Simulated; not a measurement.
# 1T-PtTe2 monolayer in a perpendicular field

What dipole does a perpendicular field induce in the 1T-PtTe2 monolayer, and does the gap follow? A positive field points along +c.

Calculated with an electronic-structure code; plane-wave DFT, PBE-D3(BJ), built-in PAW.

### Step 1. Set-up

The cell holds 3 atoms: 2 Te and 1 Pt. Its edges and angles: a = 4.020 Å, b = 4.020 Å, c = 35.848 Å, α = 90.0°, β = 90.0°, γ = 120.0°. Vacuum lies along c.

### Step 2. Relaxation

The starting cell is a guess, so the in-plane lattice and the atoms are relaxed first, with the slab cut off from its images along the normal.

Contents of input.yaml:

```yaml
crystal:
  lattice:
    - [4.02, 0.0, 0.0]
    - [-2.01, 3.4814221232, 0.0]
    - [0.0, 0.0, 35.8483267746]
  atoms:
    - { symbol: Te, position: [0.6666666667, 0.3333333333, 0.4658515893] }
    - { symbol: Pt, position: [0.0, 0.0, 0.5] }
    - { symbol: Te, position: [0.3333333333, 0.6666666667, 0.5341484107] }
  periodic: [true, true, false]
kpoints:
  mp_grid: { grid: [12, 12, 1] }
hamiltonian:
  xc: pbe
  dispersion: d3bj
scf:
  occupations: { method: fermi_dirac, width: 0.05 }
  convergence: { dr2_threshold: 1.0e-09 }
relax:
  f_tol: 0.004
  max_steps: 90
  cell: {}
output:
  write_potential: true
  write_density: true
  volumetric_format: npy
```

Launch:

```sh
$ dft run input.yaml --threads 2 --pin off --max-ram 3072MiB --backend cpu --events-out ev --progress --plain --runs-dir out
```

Numbers of over 12 decimals in the logs are rounded to 6 here.

Output:

```text
Warning: relax.cell: scf.convergence.dr2_threshold = 1e-9 eV is looser than the 1.93597299264e-10 eV advised for a relaxation that steers and ends on the stress (1e-10 eV for each atom of the cell: 3, times the square of relax.cell.stress_2d_tol = 0.05 N/m over 12.4 Å (the atoms' height at the walk's start and 5 Å past either face), 4.017e-2 GPa, over a crystal's default 0.05). What an SCF threshold leaves in a stress goes as its square root, and in the free energy as the threshold itself, and one threshold admits the most on a small cell: [figures from the program's tests cut] Set scf.convergence.dr2_threshold to 1.93597299264e-10 eV or tighter. [rest of the remark cut]
Engine: dft, x86_64-unknown-linux-gnu
Pseudopotentials: kind: paw
Pseudopotential: Te, paw, valence charge 16, recommended cutoff 420 eV (normal), Te.paw
Pseudopotential: Pt, paw, valence charge 18, recommended cutoff 420 eV (normal), Pt.paw
Functional definition: PBE
  parameter kappa = 0.804
  parameter beta = 0.066725
  exchange = pbe_x(kappa = kappa, mu = beta*pi^2/3)
  correlation = pbe_c(beta = beta)
Crystal: 3 atoms, lattice volume = 501.709 Å³
Basis set: ecut = 420 eV, 9863 PW (Γ), exchange–correlation on 54×54×480 points (8 copies of the dense FFT grid, shifted against one another)
Bands: 30, of which v1, the nominal top of the filled ones, is band 25 counted from 1 (24 counted from 0)
Symmetry: 12 space group operations
Space group: P-3m1 (ITA 164), of the structure as read, at distance tolerance 7.9e-5 Å
k-points: 19 of 144
Non-local potential: Te, projectors of the file, l = 0: 2, l = 1: 2, l = 2: 2, l = 3: 2
Non-local potential: Pt, projectors of the file, l = 0: 3, l = 1: 2, l = 2: 2, l = 3: 1
PAW form: soft (Blöchl's): semilocal exchange-correlation on the pseudo side does not see the compensation charge
PAW one-centre angular grid: Te, 590 points (default); XC on 64 Gauss nodes
PAW one-centre angular grid: Pt, 590 points (default); XC on 64 Gauss nodes
Initial density: superposition of atomic densities (neutral atoms: chi_scale 0, normalization atom), corrected by the library's trained network
Initial wavefunctions: pseudopotential atomic-orbital guess
Functional: x = pbe(κ = 0.804, μ = 0.219515), c = pbe(β = 0.066725)
SCF iter   1: F=—  HF=-26484.738646 eV  |F-HF|=—  |Δ(HF+E_count)|=         —  Δρ=1.19e-3  dr2=8.89e-3  ethr=1.77e-3  ⟨swp⟩=16.4  Hψ=4285  notcnv=0
preconditioner: auto → Resta (q_TF=auto, 1.858 Å⁻¹)  ε∞=1.8  [insulator: Δε(μ)=0.679 eV  Ē_g=8.804 eV  σ=0.050 eV  W_gap=1.00  n_scr=50 (ndim 8)  ℏωp=7.8 eV  f_vac=0.814  D(μ)=0.01/eV (n_scr^D=0)  ε∞_Penn≈1.8  vacuum switching on, ρ_ref=5.6e-3 e/Å³]
SCF iter   2: F=—  HF=-26484.732860 eV  |F-HF|=—  |Δ(HF+E_count)|=   5.79e-3  Δρ=5.15e-4  dr2=2.09e-3  ethr=1.78e-5  ⟨swp⟩=4.2  Hψ=1766  notcnv=0  defer=2
SCF iter   3: F=—  HF=-26484.733046 eV  |F-HF|=—  |Δ(HF+E_count)|=   1.86e-4  Δρ=3.62e-4  dr2=7.10e-4  ethr=4.18e-6  ⟨swp⟩=3.1  Hψ=1081  notcnv=0  defer=2
SCF iter   4: F=—  HF=-26484.733145 eV  |F-HF|=—  |Δ(HF+E_count)|=   9.93e-5  Δρ=1.53e-4  dr2=8.14e-5  ethr=1.42e-6  ⟨swp⟩=2.9  Hψ=906  notcnv=0  defer=2
SCF iter   5: F=—  HF=-26484.733217 eV  |F-HF|=—  |Δ(HF+E_count)|=   7.21e-5  Δρ=4.86e-5  dr2=9.70e-6  ethr=1.63e-7  ⟨swp⟩=3.4  Hψ=1106  notcnv=0  defer=2
SCF iter   6: F=—  HF=-26484.733226 eV  |F-HF|=—  |Δ(HF+E_count)|=   8.22e-6  Δρ=8.79e-6  dr2=2.68e-7  ethr=1.94e-8  ⟨swp⟩=3.2  Hψ=1122  notcnv=0  defer=2
SCF iter   7: F=—  HF=-26484.733286 eV  |F-HF|=—  |Δ(HF+E_count)|=   6.03e-5  Δρ=2.08e-6  dr2=2.30e-8  ethr=5.37e-10  ⟨swp⟩=3.8  Hψ=1392  notcnv=0  defer=2
SCF iter   8: F=-26484.733286 eV  HF=-26484.733286 eV  |F-HF|=1.12e-9  |Δ(HF+E_count)|=   1.03e-8  Δρ=4.39e-7  dr2=5.94e-10  ethr=2.00e-12  ⟨swp⟩=11.9  Hψ=5077  notcnv=0
SCF 1 converged in 8 iterations: F = -26484.733286 eV  dr2 = 5.94e-10
  greatest PAW one-centre occupation: 1.000 electrons in one spin orbital (limit 2), on the Pt atom at site 1 (counted from 0), in its partial waves of l = 0
relax step   1: F+E_penalty+E_count = -26484.73328590 eV  Δ(F+E_penalty+E_count) = +0.000e0 eV  max|allowed force component| = 1.957e0 eV/Å  Δτ_max = 0.0000 Å  P = +4.099 N/m  Ω = 501.709 Å³  fix = [c, alpha, beta]  reactions: c +0.000 N/m  (8 SCF iters, accepted)
Crystal: 3 atoms, lattice volume = 505.324 Å³
Basis set: ecut = 420 eV, 9947 PW (Γ), exchange–correlation on 54×54×480 points (8 copies of the dense FFT grid, shifted against one another)
Initial density: handed on by an earlier stage of this run
Initial wavefunctions: those handed on with the density
iter 1 solved again at ethr=1.29e-4 eV; its pass at ethr=3.10e-3 eV (dr2=6.46e-2 eV) is discarded
SCF iter   1: F=—  HF=-26485.014647 eV  |F-HF|=—  |Δ(HF+E_count)|=         —  Δρ=4.27e-3  dr2=6.68e-2  ethr=1.29e-4  ⟨swp⟩=2.3  Hψ=4298  notcnv=0
preconditioner: auto → Resta (q_TF=auto, 1.855 Å⁻¹)  ε∞=1.9  [insulator: Δε(μ)=0.721 eV  Ē_g=8.158 eV  σ=0.050 eV  W_gap=1.00  n_scr=50 (ndim 8)  ℏωp=7.7 eV  f_vac=0.803  D(μ)=0.00/eV (n_scr^D=0)  ε∞_Penn≈1.9  vacuum switching on, ρ_ref=4.8e-3 e/Å³]
SCF iter   2: F=—  HF=-26485.006109 eV  |F-HF|=—  |Δ(HF+E_count)|=   8.54e-3  Δρ=2.47e-3  dr2=2.19e-2  ethr=1.29e-4  ⟨swp⟩=4.5  Hψ=1354  notcnv=0
SCF iter   3: F=—  HF=-26485.007322 eV  |F-HF|=—  |Δ(HF+E_count)|=   1.21e-3  Δρ=1.55e-3  dr2=1.79e-2  ethr=4.39e-5  ⟨swp⟩=2.6  Hψ=851  notcnv=0
SCF iter   4: F=—  HF=-26485.005138 eV  |F-HF|=—  |Δ(HF+E_count)|=   2.18e-3  Δρ=4.31e-4  dr2=7.59e-4  ethr=3.59e-5  ⟨swp⟩=2.9  Hψ=997  notcnv=0
SCF iter   5: F=—  HF=-26485.005140 eV  |F-HF|=—  |Δ(HF+E_count)|=   1.52e-6  Δρ=9.17e-5  dr2=3.21e-5  ethr=1.52e-6  ⟨swp⟩=3.0  Hψ=957  notcnv=0
SCF iter   6: F=—  HF=-26485.005179 eV  |F-HF|=—  |Δ(HF+E_count)|=   3.89e-5  Δρ=2.19e-5  dr2=2.94e-6  ethr=6.41e-8  ⟨swp⟩=3.3  Hψ=1139  notcnv=0
SCF iter   7: F=—  HF=-26485.005237 eV  |F-HF|=—  |Δ(HF+E_count)|=   5.83e-5  Δρ=4.53e-6  dr2=1.14e-7  ethr=5.88e-9  ⟨swp⟩=2.9  Hψ=954  notcnv=0
SCF iter   8: F=—  HF=-26485.005237 eV  |F-HF|=—  |Δ(HF+E_count)|=   5.88e-8  Δρ=1.02e-6  dr2=7.46e-9  ethr=2.27e-10  ⟨swp⟩=3.4  Hψ=1275  notcnv=0
SCF iter   9: F=-26485.005237 eV  HF=-26485.005237 eV  |F-HF|=8.99e-10  |Δ(HF+E_count)|=   4.94e-9  Δρ=1.11e-7  dr2=6.17e-11  ethr=2.00e-12  ⟨swp⟩=12.2  Hψ=4343  notcnv=0
SCF 2 converged in 9 iterations: F = -26485.005237 eV  dr2 = 6.17e-11
relax step   2: F+E_penalty+E_count = -26485.00523708 eV  Δ(F+E_penalty+E_count) = -2.720e-1 eV  max|allowed force component| = 4.614e-1 eV/Å  Δτ_max = 0.1979 Å  P = -2.300 N/m  Ω = 505.324 Å³  energy of the carried Pulay correction = -1.446e-4 eV  fix = [c, alpha, beta]  reactions: c -0.000 N/m  (9 SCF iters, accepted)
Crystal: 3 atoms, lattice volume = 502.929 Å³
Basis set: ecut = 420 eV, 9899 PW (Γ), exchange–correlation on 54×54×480 points (8 copies of the dense FFT grid, shifted against one another)
iter 1 solved again at ethr=9.87e-6 eV; its pass at ethr=3.10e-3 eV (dr2=4.93e-3 eV) is discarded
SCF iter   1: F=—  HF=-26485.031251 eV  |F-HF|=—  |Δ(HF+E_count)|=         —  Δρ=1.06e-3  dr2=4.28e-3  ethr=9.87e-6  ⟨swp⟩=3.7  Hψ=3745  notcnv=0
preconditioner: auto → Resta (q_TF=auto, 1.857 Å⁻¹)  ε∞=1.9  [insulator: Δε(μ)=0.840 eV  Ē_g=8.274 eV  σ=0.050 eV  W_gap=1.00  n_scr=50 (ndim 8)  ℏωp=7.8 eV  f_vac=0.807  D(μ)=0.00/eV (n_scr^D=0)  ε∞_Penn≈1.9  vacuum switching on, ρ_ref=5.0e-3 e/Å³]
SCF iter   2: F=—  HF=-26485.030685 eV  |F-HF|=—  |Δ(HF+E_count)|=   5.66e-4  Δρ=6.32e-4  dr2=1.59e-3  ethr=8.56e-6  ⟨swp⟩=3.6  Hψ=1128  notcnv=0
SCF iter   3: F=—  HF=-26485.030729 eV  |F-HF|=—  |Δ(HF+E_count)|=   4.44e-5  Δρ=4.21e-4  dr2=1.35e-3  ethr=3.17e-6  ⟨swp⟩=2.8  Hψ=921  notcnv=0
SCF iter   4: F=—  HF=-26485.030544 eV  |F-HF|=—  |Δ(HF+E_count)|=   1.86e-4  Δρ=9.29e-5  dr2=3.62e-5  ethr=2.70e-6  ⟨swp⟩=2.7  Hψ=865  notcnv=0
SCF iter   5: F=—  HF=-26485.030536 eV  |F-HF|=—  |Δ(HF+E_count)|=   8.14e-6  Δρ=2.47e-5  dr2=2.73e-6  ethr=7.24e-8  ⟨swp⟩=3.4  Hψ=1016  notcnv=0
SCF iter   6: F=—  HF=-26485.030595 eV  |F-HF|=—  |Δ(HF+E_count)|=   5.91e-5  Δρ=6.07e-6  dr2=2.75e-7  ethr=5.46e-9  ⟨swp⟩=3.6  Hψ=1263  notcnv=0
SCF iter   7: F=—  HF=-26485.030595 eV  |F-HF|=—  |Δ(HF+E_count)|=   6.54e-8  Δρ=1.04e-6  dr2=4.92e-9  ethr=5.50e-10  ⟨swp⟩=2.9  Hψ=914  notcnv=0
SCF iter   8: F=-26485.030595 eV  HF=-26485.030595 eV  |F-HF|=6.91e-10  |Δ(HF+E_count)|=   1.09e-8  Δρ=3.27e-7  dr2=8.33e-10  ethr=2.00e-12  ⟨swp⟩=12.5  Hψ=4481  notcnv=0
SCF 3 converged in 8 iterations: F = -26485.030595 eV  dr2 = 8.33e-10
relax step   3: F+E_penalty+E_count = -26485.03059488 eV  Δ(F+E_penalty+E_count) = -2.536e-2 eV  max|allowed force component| = 9.457e-2 eV/Å  Δτ_max = 0.0494 Å  P = -0.834 N/m  Ω = 502.929 Å³  energy of the carried Pulay correction = -4.893e-5 eV  fix = [c, alpha, beta]  reactions: c -0.000 N/m  (8 SCF iters, accepted)
[...]
relax step   4: F+E_penalty+E_count = -26485.04150011 eV  Δ(F+E_penalty+E_count) = -1.091e-2 eV  max|allowed force component| = 1.865e-2 eV/Å  Δτ_max = 0.0226 Å  P = -0.400 N/m  Ω = 495.456 Å³  energy of the carried Pulay correction = +2.525e-4 eV  fix = [c, alpha, beta]  reactions: c -0.000 N/m  (8 SCF iters, accepted)
[...]
relax step   5: F+E_penalty+E_count = -26485.04377892 eV  Δ(F+E_penalty+E_count) = -2.279e-3 eV  max|allowed force component| = 3.001e-3 eV/Å  Δτ_max = 0.0128 Å  P = +0.017 N/m  Ω = 490.131 Å³  energy of the carried Pulay correction = +4.701e-4 eV  fix = [c, alpha, beta]  reactions: c +0.000 N/m  (8 SCF iters, accepted)
Initial wavefunctions: pseudopotential atomic-orbital guess (no wavefunctions were taken with the density)
iter 1 solved again at ethr=1.77e-6 eV; its pass at ethr=3.10e-3 eV (dr2=8.83e-4 eV) is discarded
SCF iter   1: F=—  HF=-26485.043245 eV  |F-HF|=—  |Δ(HF+E_count)|=         —  Δρ=1.67e-5  dr2=2.27e-7  ethr=1.77e-6  ⟨swp⟩=6.2  Hψ=6268  notcnv=0
eigensolver tolerance schedule: the retry pair's looser diagonalisation over-reported the residual by 3891.10 of it (diagonalisation noise at an unbounded share of the residual, at the tolerance the schedule requests for it); recorded, not acted on — ethr = c·dr2/N_el stays at c = 1.0e-1
preconditioner: auto → Resta (q_TF=auto, 1.865 Å⁻¹)  ε∞=1.9  [insulator: Δε(μ)=0.664 eV  Ē_g=8.319 eV  σ=0.050 eV  W_gap=1.00  n_scr=50 (ndim 8)  ℏωp=7.9 eV  f_vac=0.804  D(μ)=0.00/eV (n_scr^D=0)  ε∞_Penn≈1.9  vacuum switching on, ρ_ref=5.0e-3 e/Å³]
SCF iter   2: F=—  HF=-26485.043322 eV  |F-HF|=—  |Δ(HF+E_count)|=   7.69e-5  Δρ=8.51e-6  dr2=1.36e-7  ethr=4.54e-10  ⟨swp⟩=4.8  Hψ=1815  notcnv=0
SCF iter   3: F=—  HF=-26485.043322 eV  |F-HF|=—  |Δ(HF+E_count)|=   5.75e-8  Δρ=5.45e-6  dr2=1.91e-7  ethr=2.72e-10  ⟨swp⟩=2.7  Hψ=1128  notcnv=0
SCF iter   4: F=—  HF=-26485.043322 eV  |F-HF|=—  |Δ(HF+E_count)|=   1.90e-8  Δρ=1.16e-6  dr2=2.32e-9  ethr=2.72e-10  ⟨swp⟩=2.6  Hψ=834  notcnv=0
SCF iter   5: F=-26485.043322 eV  HF=-26485.043322 eV  |F-HF|=4.37e-11  |Δ(HF+E_count)|=   1.12e-9  Δρ=1.99e-7  dr2=2.07e-10  ethr=2.00e-12  ⟨swp⟩=19.2  Hψ=5032  notcnv=0
SCF 6 converged in 5 iterations: F = -26485.043322 eV  dr2 = 2.07e-10
relax step   6: F+E_penalty+E_count = -26485.04332197 eV  Δ(F+E_penalty+E_count) = +4.570e-4 eV  max|allowed force component| = 3.049e-3 eV/Å  Δτ_max = 0.0000 Å  P = +0.017 N/m  Ω = 490.131 Å³  fix = [c, alpha, beta]  reactions: c +0.000 N/m  stress off target by 1.70e-2 N/m on what of the cell is left free  SCF on the basis re-selected at this cell (its energy is not comparable with the rows above)  (5 SCF iters)
basis re-selected at this cell: Δ(F+E_penalty+E_count) = +4.570e-4 eV, ΔP = -0.000 N/m vs the last step (what re-selecting the basis moved, of the pressure what is left beyond the Pulay correction that the steps carried, after the strain that the cell walked since its last selection, with what the two solves' SCF thresholds leave and, on support functions, any second-order correction that the steps lacked; it is no m [...]
WARN: The input density's exchange-correlation potential varies sharply where the density is thin. Do not read a vacuum level from v_tot or v_xc, or from such a field of the output density. On a cell that repeats whose density bears no net charge and no dipole along the vacuum's axis use v_es (v_loc + v_h of the components); under efield.dipole_correction with no amplitude use v_es + v_field, which holds any external [...]
SCF converged after 5 iterations
Free energy (F): -26485.043322 eV
Harris-Foulkes:  -26485.043322 eV  (|F-HF|=4.37e-11)
Internal energy: -26485.043235 eV  (E = F + TS)
E sigma→0 (E₀):  -26485.043279 eV
Entropy (-TS):   -0.000087 eV (-0.029 meV/atom)
Fermi energy:    -4.355871 eV
--- Per-component energies (eV) ---
  E_band       = -1594.111320
  E_kinetic    = 999.512065
  E_local      = -129292.611518  (includes V_loc(G=0)·N_el)
  E_nonlocal   = -421.731904
  E_hartree    = 64340.861247
  E_xc         = -510.630413
  E_vxc        = -511.419077  (∫ρ·V_xc dr)
  E_paw        = -18779.246841  (= ΣΔE_a)
  E_vpaw       = -1049.585147  (= ΣTr[D̂ρ^β])
  E_aug_tail   = -0.000156  (compensation charges beyond the density's cutoff)
  E_ewald      = 57179.840880
  E_disp       = -1.036596  (pairwise vdW)
  E_smearing   = -0.000087  (= −TS)
  E_closure    = -0.000000  (closes the sum)
  Σ components = -26485.043322   (vs F -26485.043322, Δ=0.00e0)
--- Forces (eV/Å), atoms counted from 1 ---
  atom   1  Te     0.00000000     0.00000000    -0.00304872
  atom   2  Pt    -0.00000000     0.00000000     0.00000000
  atom   3  Te     0.00000000    -0.00000000     0.00304872
  max |Σ_I F_I| component: 2.89e-19 eV/Å
--- 2D stress c σ (N/m, compression-positive) ---
        0.016961       0.000000       0.000000
        0.000000       0.016961       0.000000
        0.000000       0.000000       0.000000
  P = ½ c Tr σ = 0.0170 N/m
--- Band table (eV; the first three rows and the last of 19) ---
  k-point 0: bands = [... 21 lower, -6.7120, -5.4643, -4.6677, -4.6677, -2.3189, -2.3189, -0.9225, -0.6310, ... 1 higher]
  k-point 1: bands = [... 21 lower, -6.8418, -5.3464, -4.9376, -4.7300, -2.8685, -2.4392, -0.7213, -0.4291, ... 1 higher]
  k-point 2: bands = [... 21 lower, -7.1883, -5.4577, -5.0863, -4.9629, -3.7202, -2.6338, -0.3220, -0.1455, ... 1 higher]
  k-point 18: bands = [... 21 lower, -7.8485, -7.3054, -6.3943, -6.3943, -3.6767, -3.6767, -0.3636, 1.8187, ... 1 higher]
  the weakly bound empty levels are not read free of the cell's end (no_gap_told)
--- Relaxed structure (5 steps of the walk, 5 accepted, 1 SCFs on fresh bases) ---
  F+E_penalty+E_count = -26485.04332197 eV   max|allowed force component| = 3.049e-3 eV/Å   (the final SCF, on the basis selected at the relaxed cell)
  cell:  # Å, volume = 490.1308 Å³
    - [3.973345, 0, 0]
    - [-1.986672, 3.441018, 0]
    - [0, 0, 35.8483267746]
  atoms:
    - { symbol: Te, position: [0.666667, 0.333333, 0.460722] }
    - { symbol: Pt, position: [0, 0, 0.5] }
    - { symbol: Te, position: [0.333333, 0.666667, 0.539278] }
```

Run time: 33 s. Hardware: 2 threads of Intel Xeon Platinum 8559C (Emerald Rapids), shared host; peak memory 0.84 GiB.

The steps of the relaxation:

| step | energy less that of the first step (eV) | largest force component (eV/Å) | volume (Å³) |
| --- | --- | --- | --- |
| 1 | 0.0000 | 1.9573 | 501.71 |
| 2 | -0.2720 | 0.4614 | 505.32 |
| 3 | -0.2973 | 0.0946 | 502.93 |
| 4 | -0.3082 | 0.0187 | 495.46 |
| 5 | -0.3105 | 0.0030 | 490.13 |
| 6* | -0.3100 | 0.0030 | 490.13 |

Relaxation steps marked * repeat the geometry before them on a plane-wave basis chosen anew for their cell, so energy and pressure can jump there.

The run keeps the 12 symmetry operations that it works with, so distortions that break them were not tested.

| cell as run | before | after | change |
| --- | --- | --- | --- |
| a (Å) | 4.020 | 3.973 | -1.2 % |
| b (Å) | 4.020 | 3.973 | -1.2 % |

The atoms that moved most (Å, along periodic axes as changes of fractional coordinates times the final cell, across vacuum about the mean position):

| atom | dx | dy | dz | length |
| --- | --- | --- | --- | --- |
| Te1 | 0.000 | 0.000 | -0.184 | 0.184 |
| Te3 | 0.000 | 0.000 | 0.184 | 0.184 |

Final coordinates:

```cif
data_structure
_symmetry_space_group_name_H-M 'P 1'
_symmetry_Int_Tables_number 1
_cell_length_a 3.9733
_cell_length_b 3.9733
_cell_length_c 35.8483
_cell_angle_alpha 90.000
_cell_angle_beta 90.000
_cell_angle_gamma 120.000
_cell_volume 490.13
loop_
_atom_site_label
_atom_site_type_symbol
_atom_site_fract_x
_atom_site_fract_y
_atom_site_fract_z
_atom_site_occupancy
Te1 Te 0.66667 0.33333 0.46072 1
Pt2 Pt 0.00000 0.00000 0.50000 1
Te3 Te 0.33333 0.66667 0.53928 1
```

The lattice constant a goes from 4.020 to 3.973 Å.

(Part 1 of 2 ends here.)

[Logs are printed without paths, hosts, clocks, repeated set-up lines and the standing remarks that a program may print on its own settings, such as how far it seeks lower states.]

[Hosts, paths, dates, database ids (printed as entryN), source tags and the programs' standing remarks are cut or masked in the printed files.]

[Maps of the electrostatic potential energy from the program leave out the sawtooth potential of an applied field or a dipole correction, so their vacuum need not be flat; planar profiles and work functions include it.]
